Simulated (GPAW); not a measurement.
## CO in line between two C chains: current against bias, fitted and tested on a withheld row

System: CO in line between two C chains, 13 C and 1 O in the cell. Cell as run: a = 9.000, b = 9.000, c = 17.690 Å, angles 90.0, 90.0, 90.0°, 14 atoms. From the study “Ballistic transport through CO in line between two C chains, cheap and dear”.

Method: GPAW LCAO, PAW setups; Landauer transmission from Green's functions with principal layers (ASE), zero bias; GPAW LCAO, PAW setups; Landauer transmission from Green's functions with principal layers (ASE), zero bias (GPAW 26.7.0). Settings shared by all rows: DZP basis, PBE, grid spacing 0.18 Å, smearing width 0.1 eV, energies (-2, 2, 0.05) eV, broadening 0.0001 eV, 1×1×4 SCF mesh, 22 k-points along the leads, period 5.12 Å, temperature 500 K. The geometry was built from estimated bond lengths and not relaxed, so the numbers describe this model structure. The currents use the zero-bias T(E) throughout, which holds only while the bias is small against the distance to the nearest feature.

Current through one cell, from the zero-bias transmission. not self-consistent under bias; the bias window is split evenly.

The table, with one value held back:

| bias (V) | current (μA) |
| --- | --- |
| 0.1 | 12.6 |
| 0.2 | 25.2 |
| 0.5 | 63.0 |
| 1 | 125.9 |
| 1.5 | ? |
| 2 | 251.0 |

Q: What current should the row at bias = 1.5 V hold? Fit a suitable law to the other rows.

**Law.** With a transmission fixed at zero bias and a window split evenly, the current is odd in the bias: the first term is the conductance and the next ones follow the change of the transmission across the window. In symbols, I = c1 V + c3 V³ + c5 V⁵, with current in μA.

**Fit.** Least squares on 5 rows gives c1 = 126.025, c3 = -0.12245 and c5 = -0.0022035.

```csv
bias (V),computed,fit,computed − fit
0.1,12.6,12.60,0.00
0.2,25.2,25.20,0.00
0.5,63.0,63.00,0.00
1,125.9,125.90,0.00
2,251.0,251.00,0.00
```

In this fit the linear term is a conductance of 1.63 G₀ (G₀ = 77.48 μS).

**Prediction.** At bias = 1.5 V the law predicts 188.61 μA. The computed value is 188.6 μA, within one unit of its last digit of the prediction. The row lies between fitted rows, so this is an interpolation. The miss is of the size of the rounding of the printed values.

Run time: 55 s on 1 thread of Arm Neoverse N1, shared host (GPAW, transmission, PBE, LCAO, C13O, 14 atoms, k-mesh 1×1×4, basis dzp, transverse mesh 1×1).

[Logs are printed without paths, hosts, clocks, repeated set-up lines and the standing remarks that a program may print on its own settings, such as how far it seeks lower states.]

[Hosts, paths, dates, database ids (printed as entryN), source tags and the programs' standing remarks are cut or masked in the printed files.]
